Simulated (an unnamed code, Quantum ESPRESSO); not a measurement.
# Quantum ESPRESSO and the unnamed code on the carriers of Cd2SeS (invented, CuAu-ordered zincblende type), part 4 of 6

Aim: do two plane-wave programs agree on the gap, masses and deformation potentials of Cd2SeS (invented, CuAu-ordered zincblende type)?

Quantum ESPRESSO 7.5 and the unnamed code; DFT PBE, scalar-relativistic, plane waves, GBRV ultrasoft pseudopotentials (the session's first sound run).

So far, hole density-of-states mass at 300 K (m_e): step 5 (transport from the interpolated bands, Quantum ESPRESSO) 1.79.

## 7. Zone-centre phonons and dielectric response, Quantum ESPRESSO

The response to fields and displacements at Γ gives ε∞, the Born charges and the optical modes.

This step: DFT PBE, scalar-relativistic, plane waves, GBRV ultrasoft pseudopotentials (Quantum ESPRESSO 7.5).

Input file ph.in:

```
phonons
&INPUTPH
  prefix = 'x'
  outdir = './tmp'
  fildyn = 'g.dyn'
  tr2_ph = 1.0d-16
  epsil  = .true.
/
0.000000000 0.000000000 0.000000000
```

Input file scf.in:

```
&CONTROL
  calculation = 'scf'
  prefix      = 'x'
  outdir      = './tmp'
  pseudo_dir  = './pseudo'
  tprnfor     = .true.
  tstress     = .true.
/
&SYSTEM
  ibrav       = 0
  nat         = 4
  ntyp        = 3
  ecutwfc     = 40.0
  ecutrho     = 240.0
  occupations = 'fixed'
  nbnd        = 20
/
&ELECTRONS
  conv_thr         = 1.0d-12
  mixing_beta      = 0.7
  electron_maxstep = 100
/
ATOMIC_SPECIES
 S      32.0600  S.upf
 Se     78.9710  Se.upf
 Cd    112.4140  Cd.upf
CELL_PARAMETERS angstrom
     4.284436244    0.000000000    0.000000000
     0.000000000    4.284436244    0.000000000
     0.000000000    0.000000000    6.058350992
ATOMIC_POSITIONS crystal
 S      0.000000000   0.000000000   0.000000000
 Se     0.500000000   0.500000000   0.500000000
 Cd     0.000000000   0.500000000   0.238029078
 Cd     0.500000000   0.000000000   0.761970922
K_POINTS automatic
 6 6 4 0 0 0
```

Command:

```
> OMP_NUM_THREADS=1 mpirun -n 4 ph.x -nk 4 -in ph.in > ph.out
```

The program printed:

```text
[banner, memory and clock lines left out]
Program PHONON v.7.5

     ./tmp/x.save/

     IMPORTANT: XC functional enforced from input :
     Exchange-correlation= PBE
                           (   1   4   3   4   0   0   0)
     Any further DFT definition will be discarded
     Please, verify this is what you really want

     G-vector sticks info

     Check: negative core charge=   -0.000001

     negative rho (up, down):  4.399E-02 0.000E+00
     Reading collected, re-writing distributed wavefunctions in ./tmp/

     Number and degeneracy of irreps per q-point
       N         xq(1)         xq(2)         xq(3)   N irreps
       1   0.000000000   0.000000000   0.000000000       8
        1   1   1   1   2   2   2   2

     Calculation of q =    0.0000000   0.0000000   0.0000000

     phonons

     bravais-lattice index     =            0
     lattice parameter (alat)  =       8.0964  a.u.
     unit-cell volume          =     750.4788 (a.u.)^3
     number of atoms/cell      =            4
     number of atomic types    =            3
     kinetic-energy cut-off    =      40.0000  Ry
     charge density cut-off    =     240.0000  Ry
     convergence threshold     =      1.0E-16
     beta                      =       0.7000
     number of iterations used =            4
     Exchange-correlation= PBE
                           (   1   4   3   4   0   0   0)

     celldm(1)=    8.09641  celldm(2)=    0.00000  celldm(3)=    0.00000
     celldm(4)=    0.00000  celldm(5)=    0.00000  celldm(6)=    0.00000

     crystal axes: (cart. coord. in units of alat)
               a(1) = (  1.0000  0.0000  0.0000 )
               a(2) = (  0.0000  1.0000  0.0000 )
               a(3) = (  0.0000  0.0000  1.4140 )

     reciprocal axes: (cart. coord. in units 2 pi/alat)
               b(1) = (  1.0000  0.0000  0.0000 )
               b(2) = (  0.0000  1.0000  0.0000 )
               b(3) = (  0.0000  0.0000  0.7072 )

     Atoms inside the unit cell:

     Cartesian axes

     site n.  atom      mass           positions (alat units)
        1  S      32.0600   tau(    1) = (    0.00000    0.00000    0.00000  )
        2  Se     78.9710   tau(    2) = (    0.50000    0.50000    0.70702  )
        3  Cd    112.4140   tau(    3) = (    0.00000    0.50000    0.33658  )
        4  Cd    112.4140   tau(    4) = (    0.50000    0.00000    1.07746  )

     Computing dynamical matrix for
                    q = (   0.0000000   0.0000000   0.0000000 )

      9 Sym.Ops. (with q -> -q+G )

     G cutoff =  398.5076  (  47029 G-vectors)     FFT grid: ( 40, 40, 60)
     G cutoff =  265.6717  (  25739 G-vectors)  smooth grid: ( 36, 36, 48)
     number of k points=    30
                       cart. coord. in units 2pi/alat
        k(    1) = (   0.0000000   0.0000000   0.0000000), wk =   0.0138889
        k(    2) = (   0.0000000   0.0000000   0.1767988), wk =   0.0277778
        k(    3) = (   0.0000000   0.0000000  -0.3535976), wk =   0.0138889
        k(    4) = (   0.0000000   0.1666667   0.0000000), wk =   0.0555556
        k(    5) = (   0.0000000   0.1666667   0.1767988), wk =   0.1111111
        k(    6) = (   0.0000000   0.1666667  -0.3535976), wk =   0.0555556
        k(    7) = (   0.0000000   0.3333333   0.0000000), wk =   0.0555556
        k(    8) = (   0.0000000   0.3333333   0.1767988), wk =   0.1111111
        k(    9) = (   0.0000000   0.3333333  -0.3535976), wk =   0.0555556
        k(   10) = (   0.0000000  -0.5000000   0.0000000), wk =   0.0277778
        k(   11) = (   0.0000000  -0.5000000   0.1767988), wk =   0.0555556
        k(   12) = (   0.0000000  -0.5000000  -0.3535976), wk =   0.0277778
        k(   13) = (   0.1666667   0.1666667   0.0000000), wk =   0.0555556
        k(   14) = (   0.1666667   0.1666667   0.1767988), wk =   0.1111111
        k(   15) = (   0.1666667   0.1666667  -0.3535976), wk =   0.0555556
        k(   16) = (   0.1666667   0.3333333   0.0000000), wk =   0.1111111
[...]
k(   23) = (   0.3333333   0.3333333   0.1767988), wk =   0.1111111
        k(   24) = (   0.3333333   0.3333333  -0.3535976), wk =   0.0555556
        k(   25) = (   0.3333333  -0.5000000   0.0000000), wk =   0.0555556
        k(   26) = (   0.3333333  -0.5000000   0.1767988), wk =   0.1111111
        k(   27) = (   0.3333333  -0.5000000  -0.3535976), wk =   0.0555556
        k(   28) = (  -0.5000000  -0.5000000   0.0000000), wk =   0.0138889
        k(   29) = (  -0.5000000  -0.5000000   0.1767988), wk =   0.0277778
        k(   30) = (  -0.5000000  -0.5000000  -0.3535976), wk =   0.0138889

     PseudoPot. # 1 for S  read from file:
     ./pseudo/S.upf
     Pseudo is Ultrasoft + core correction, Zval =  6.0
     Using radial grid of  907 points,  6 beta functions with:
                l(1) =   0
                l(2) =   0
                l(3) =   1
                l(4) =   1
                l(5) =   2
                l(6) =   2
     Q(r) pseudized with  8 coefficients,  rinner =    1.300   1.300   1.300
                                                       1.300   1.300

     PseudoPot. # 2 for Se read from file:
     ./pseudo/Se.upf
     Pseudo is Ultrasoft + core correction, Zval =  6.0
     Using radial grid of  877 points,  6 beta functions with:
                l(1) =   0
                l(2) =   0
                l(3) =   1
                l(4) =   1
                l(5) =   2
                l(6) =   2
     Q(r) pseudized with  8 coefficients,  rinner =    1.300   1.300   1.300
                                                       1.300   1.300

     PseudoPot. # 3 for Cd read from file:
     ./pseudo/Cd.upf
     Pseudo is Ultrasoft + core correction, Zval = 12.0
     Using radial grid of  889 points,  6 beta functions with:
                l(1) =   0
                l(2) =   0
                l(3) =   1
                l(4) =   1
                l(5) =   2
                l(6) =   2
     Q(r) pseudized with  6 coefficients,  rinner =    1.000   1.000   1.000
                                                       1.000   1.000

     Mode symmetry, D_2d (-42m) point group:

     Electric field:
     Dielectric constant
     Born effective charges as d Force / d E

     Atomic displacements:
     There are    8 irreducible representations

     Representation     1      1 modes -  To be done

     Representation     2      1 modes -  To be done

     Representation     3      1 modes -  To be done

     Representation     4      1 modes -  To be done

     Representation     5      2 modes -  To be done

     Representation     6      2 modes -  To be done

     Representation     7      2 modes -  To be done

     Representation     8      2 modes -  To be done

[...]
atom    3  Cd    Mean Z*:        2.37484
      Ex  (        2.41801        0.00000        0.00000 )
      Ey  (       -0.00000        2.34572        0.00000 )
      Ez  (        0.00000        0.00000        2.36080 )
           atom    4  Cd    Mean Z*:        2.37484
      Ex  (        2.34572        0.00000        0.00000 )
      Ey  (       -0.00000        2.41801        0.00000 )
      Ez  (        0.00000        0.00000        2.36080 )

          Effective charges Sum: Mean:       -0.12851
             -0.15377       -0.00000        0.00000
              0.00000       -0.15377        0.00000
              0.00000        0.00000       -0.07799

          Effective charges (d Force / dE) in cartesian axis with asr applied:
           atom    1  S     Mean Z*:       -2.55667
      E*x (       -2.60572       -0.00000        0.00000 )
      E*y (        0.00000       -2.60572        0.00000 )
      E*z (        0.00000        0.00000       -2.45857 )
           atom    2  Se    Mean Z*:       -2.25727
      E*x (       -2.23489        0.00000        0.00000 )
      E*y (       -0.00000       -2.23489        0.00000 )
      E*z (        0.00000        0.00000       -2.30202 )
           atom    3  Cd    Mean Z*:        2.40697
      E*x (        2.45645       -0.00000        0.00000 )
      E*y (       -0.00000        2.38416        0.00000 )
      E*z (        0.00000        0.00000        2.38030 )
           atom    4  Cd    Mean Z*:        2.40697
      E*x (        2.38416        0.00000        0.00000 )
      E*y (        0.00000        2.45645        0.00000 )
      E*z (        0.00000        0.00000        2.38030 )

     Representation #   1 mode #   1

     Self-consistent Calculation

      thresh= 1.000E-02 alpha_mix =  0.700 |ddv_scf|^2 =  2.776E-05

      thresh= 5.269E-04 alpha_mix =  0.700 |ddv_scf|^2 =  2.683E-05

      thresh= 5.179E-04 alpha_mix =  0.700 |ddv_scf|^2 =  4.849E-07

      thresh= 6.963E-05 alpha_mix =  0.700 |ddv_scf|^2 =  2.243E-09

      thresh= 4.736E-06 alpha_mix =  0.700 |ddv_scf|^2 =  3.097E-10

[...]
End of self-consistent calculation

     Convergence has been achieved

     Representation #   2 mode #   2

     Self-consistent Calculation

[...]
End of self-consistent calculation

     Convergence has been achieved

     Representation #   3 mode #   3

     Self-consistent Calculation

[...]
End of self-consistent calculation

     Convergence has been achieved

     Representation #   4 mode #   4

     Self-consistent Calculation

[...]
End of self-consistent calculation

     Convergence has been achieved

     Representation #   5 modes #   5   6

     Self-consistent Calculation

[...]
End of self-consistent calculation

     Convergence has been achieved

     Representation #   6 modes #   7   8

     Self-consistent Calculation

[...]
End of self-consistent calculation

     Convergence has been achieved

     Representation #   7 modes #   9  10

     Self-consistent Calculation

[...]
End of self-consistent calculation

     Convergence has been achieved

     Representation #   8 modes #  11  12

     Self-consistent Calculation

      thresh= 1.000E-02 alpha_mix =  0.700 |ddv_scf|^2 =  2.253E-07

      thresh= 4.747E-05 alpha_mix =  0.700 |ddv_scf|^2 =  7.375E-08

      thresh= 2.716E-05 alpha_mix =  0.700 |ddv_scf|^2 =  5.752E-10

      thresh= 2.398E-06 alpha_mix =  0.700 |ddv_scf|^2 =  3.940E-11

      thresh= 6.277E-07 alpha_mix =  0.700 |ddv_scf|^2 =  4.045E-13

      thresh= 6.360E-08 alpha_mix =  0.700 |ddv_scf|^2 =  2.257E-14

      thresh= 1.502E-08 alpha_mix =  0.700 |ddv_scf|^2 =  1.659E-15

      thresh= 4.073E-09 alpha_mix =  0.700 |ddv_scf|^2 =  6.721E-17

     End of self-consistent calculation

     Convergence has been achieved

     Number of q in the star =    1
     List of q in the star:
          1   0.000000000   0.000000000   0.000000000

          Dielectric constant in cartesian axis

          (      11.554355613       0.000000000       0.000000000 )
          (      -0.000000000      11.554355613       0.000000000 )
          (       0.000000000       0.000000000      10.484103556 )

          Effective charges (d Force / dE) in cartesian axis without acoustic sum rule applied (asr)

           atom    1  S     Mean Z*:       -2.58880
      Ex  (       -2.64416       -0.00000        0.00000 )
      Ey  (        0.00000       -2.64416        0.00000 )
      Ez  (        0.00000        0.00000       -2.47807 )
           atom    2  Se    Mean Z*:       -2.28940
      Ex  (       -2.27333        0.00000        0.00000 )
      Ey  (       -0.00000       -2.27333        0.00000 )
      Ez  (        0.00000        0.00000       -2.32152 )
           atom    3  Cd    Mean Z*:        2.37484
      Ex  (        2.41801        0.00000        0.00000 )
      Ey  (       -0.00000        2.34572        0.00000 )
      Ez  (        0.00000        0.00000        2.36080 )
           atom    4  Cd    Mean Z*:        2.37484
      Ex  (        2.34572        0.00000        0.00000 )
      Ey  (       -0.00000        2.41801        0.00000 )
      Ez  (        0.00000        0.00000        2.36080 )

          Effective charges Sum: Mean:       -0.12851
             -0.15377       -0.00000        0.00000
              0.00000       -0.15377        0.00000
              0.00000        0.00000       -0.07799

          Effective charges (d Force / dE) in cartesian axis with asr applied:
           atom    1  S     Mean Z*:       -2.55667
      E*x (       -2.60572       -0.00000        0.00000 )
      E*y (        0.00000       -2.60572        0.00000 )
      E*z (        0.00000        0.00000       -2.45857 )
           atom    2  Se    Mean Z*:       -2.25727
      E*x (       -2.23489        0.00000        0.00000 )
      E*y (       -0.00000       -2.23489        0.00000 )
      E*z (        0.00000        0.00000       -2.30202 )
           atom    3  Cd    Mean Z*:        2.40697
      E*x (        2.45645       -0.00000        0.00000 )
      E*y (       -0.00000        2.38416        0.00000 )
      E*z (        0.00000        0.00000        2.38030 )
           atom    4  Cd    Mean Z*:        2.40697
      E*x (        2.38416        0.00000        0.00000 )
      E*y (        0.00000        2.45645        0.00000 )
      E*z (        0.00000        0.00000        2.38030 )

     Diagonalizing the dynamical matrix

     q = (    0.000000000   0.000000000   0.000000000 )

 **************************************************************************
     freq (    1) =      -0.046495 [THz] =      -1.550917 [cm-1]
     freq (    2) =       0.306850 [THz] =      10.235401 [cm-1]
     freq (    3) =       0.306850 [THz] =      10.235401 [cm-1]
     freq (    4) =       1.441993 [THz] =      48.099704 [cm-1]
     freq (    5) =       1.441993 [THz] =      48.099704 [cm-1]
     freq (    6) =       4.136491 [THz] =     137.978486 [cm-1]
     freq (    7) =       4.956633 [THz] =     165.335477 [cm-1]
     freq (    8) =       4.969659 [THz] =     165.769976 [cm-1]
     freq (    9) =       4.969659 [THz] =     165.769976 [cm-1]
     freq (   10) =       7.066415 [THz] =     235.710223 [cm-1]
     freq (   11) =       7.066415 [THz] =     235.710223 [cm-1]
     freq (   12) =       7.101607 [THz] =     236.884120 [cm-1]
 **************************************************************************

     Mode symmetry, D_2d (-42m) point group:

     freq (   1-   1) =         -1.6  [cm-1]   --> B_2  X_3  W_2   I+R
     freq (   2-   3) =         10.2  [cm-1]   --> E    X_5  W_3   I+R
     freq (   4-   5) =         48.1  [cm-1]   --> E    X_5  W_3   I+R
     freq (   6-   6) =        138.0  [cm-1]   --> A_1  X_1  W_1   R
     freq (   7-   7) =        165.3  [cm-1]   --> B_2  X_3  W_2   I+R
     freq (   8-   9) =        165.8  [cm-1]   --> E    X_5  W_3   I+R
     freq (  10-  11) =        235.7  [cm-1]   --> E    X_5  W_3   I+R
     freq (  12-  12) =        236.9  [cm-1]   --> B_2  X_3  W_2   I+R
```

Hardware: 4 MPI ranks of AMD EPYC 9R14 (Zen 4), shared host.

ε∞:

```
11.55  0.00  0.00
 0.00 11.55  0.00
 0.00  0.00 10.48
```

Born charge (rows field, columns displacement), before the sum rule (e), principal values of the symmetric part by kind of site:

```
atom  atoms with these values    low  middle   high   mean
  S1                        1  -2.64   -2.64  -2.48  -2.59
 Se2                        1  -2.32   -2.27  -2.27  -2.29
 Cd3                        2   2.35    2.36   2.42   2.37
```

In full for Cd3:

```
2.42 0.00 0.00
0.00 2.35 0.00
0.00 0.00 2.36
```

Normalised displacements of the dynamical-matrix file; no sum rule. Modes at Γ, with each element's share of the kinetic energy:

```
mode  frequency (cm⁻¹)         symmetry  S %  Se %  Cd %
   1              -1.6  B_2 X_3 W_2 I+R   10    24    67
   2              10.2    E X_5 W_3 I+R    9    24    67
   3              10.2    E X_5 W_3 I+R    9    24    67
   4              48.1    E X_5 W_3 I+R    7    10    83
   5              48.1    E X_5 W_3 I+R    7    10    83
   6             138.0    A_1 X_1 W_1 R    0     0   100
   7             165.3  B_2 X_3 W_2 I+R    1    70    29
   8             165.8    E X_5 W_3 I+R    2    62    36
   9             165.8    E X_5 W_3 I+R    2    62    36
  10             235.7    E X_5 W_3 I+R   83     3    14
  11             235.7    E X_5 W_3 I+R   83     3    14
  12             236.9  B_2 X_3 W_2 I+R   89     6     4
```

Displacements in mode 5 (48.1 cm⁻¹), the largest set to 1:
```
S1   0.10  0.66  0.00
Se2 -0.08 -0.52  0.00
Cd3 -0.11  1.00  0.00
Cd4  0.15 -0.75  0.00
```

Displacements in mode 6 (138.0 cm⁻¹), the largest set to 1:
```
S1   0.00  0.00  0.00
Se2  0.00  0.00  0.00
Cd3  0.00  0.00  1.00
Cd4  0.00  0.00 -1.00
```

The three lowest modes stand at up to 10 cm⁻¹ in size, where pure translations would give zero. The sum of the Born charges reaches 0.15 e in its largest component instead of zero, so the field response is not converged.

[end of part 4 of 6]

[Launcher and loader lines and one remark on files are left out of these logs.]

[Logs are printed without paths, hosts, clocks, repeated set-up lines and the standing remarks that a program may print on its own settings, such as how far it seeks lower states.]

[Hosts, paths, dates, database ids (printed as entryN), source tags and the programs' standing remarks are cut or masked in the printed files.]
